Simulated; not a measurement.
# PN (hypothetical): electronic free energy of the static lattice less the lowest against volume, fitted and tested on a withheld row

System: PN (hypothetical), 1 P and 1 N in the cell, space group Fm-3m. From the study “PN (hypothetical, Fm-3m): a volume series of phonon spectra”.

Method: DFT PBE, scalar-relativistic, plane waves, PAW. Settings shared by all rows: cutoff 420 eV, 16×16×16 k-mesh, Gaussian occupations, smearing width 0.02 eV. Imaginary modes appear at V/V0 = 0.97, 0.985, 1, 1.015, 1.03 and 1.05, so too few stable volumes remain for a free-energy fit. The gap is near zero in part of this series and the runs use smearing, so partly filled states at the band edge can make or hide a soft mode on these k-meshes; denser meshes were not tried.

Each row is one run; the cell is scaled evenly and the fractional positions agree within 0.0002.

Results; the value marked ? is withheld (times on 4 threads of Arm Neoverse V2, shared host):

```csv
volume (Å³/atom),electronic free energy of the static lattice less the lowest (meV/atom),time
9.9929,4.22,0.5 s
10.147,?,0.49 s
10.456,0.00,0.52 s
10.611,3.73,0.51 s
10.817,12.19,0.51 s
```

Q: Choose a law, fit it, and give the withheld electronic free energy of the static lattice less the lowest (volume = 10.147 Å³/atom).

**Law.** Energy against volume follows the Birch–Murnaghan form, which is a polynomial in the Eulerian strain: second order (which fixes B′ at 4), a parabola in t = (V/10.456)^(−2/3) − 1. In symbols, E = c0 + c1 t + c2 t², with electronic free energy of the static lattice less the lowest in meV/atom.

**Fit.** Least squares on 4 rows gives c0 = -0.0019018, c1 = -256.906 and c2 = 12869.8.

```csv
volume (Å³/atom),t,computed,fit,computed − fit
9.9929,0.030661,4.22,4.220,0.000
10.456,0,0.00,-0.002,0.002
10.611,-0.0097622,3.73,3.733,-0.003
10.817,-0.022375,12.19,12.189,0.001
```

The slope vanishes at t = 0.009981, so the minimum lies at V = 10.456 × (1 + t)^(−3/2) = 10.3 Å³/atom. There B = V d²E/dV² = (4/9)(1 + t)² (d²E/dt²) / V = 181 GPa.

**Prediction.** At volume = 10.147 Å³/atom, t = 0.0202, so the law predicts 0.060 meV/atom. The computed value is 0.06 meV/atom, within one unit of its last digit of the prediction. The row lies between fitted rows, so this is an interpolation.

[Logs are printed without paths, hosts, clocks, repeated set-up lines and the standing remarks that a program may print on its own settings, such as how far it seeks lower states.]

[Hosts, paths, dates, database ids (printed as entryN), source tags and the programs' standing remarks are cut or masked in the printed files.]

[A step with changed settings may run another functional than the one named; its input shows which.]
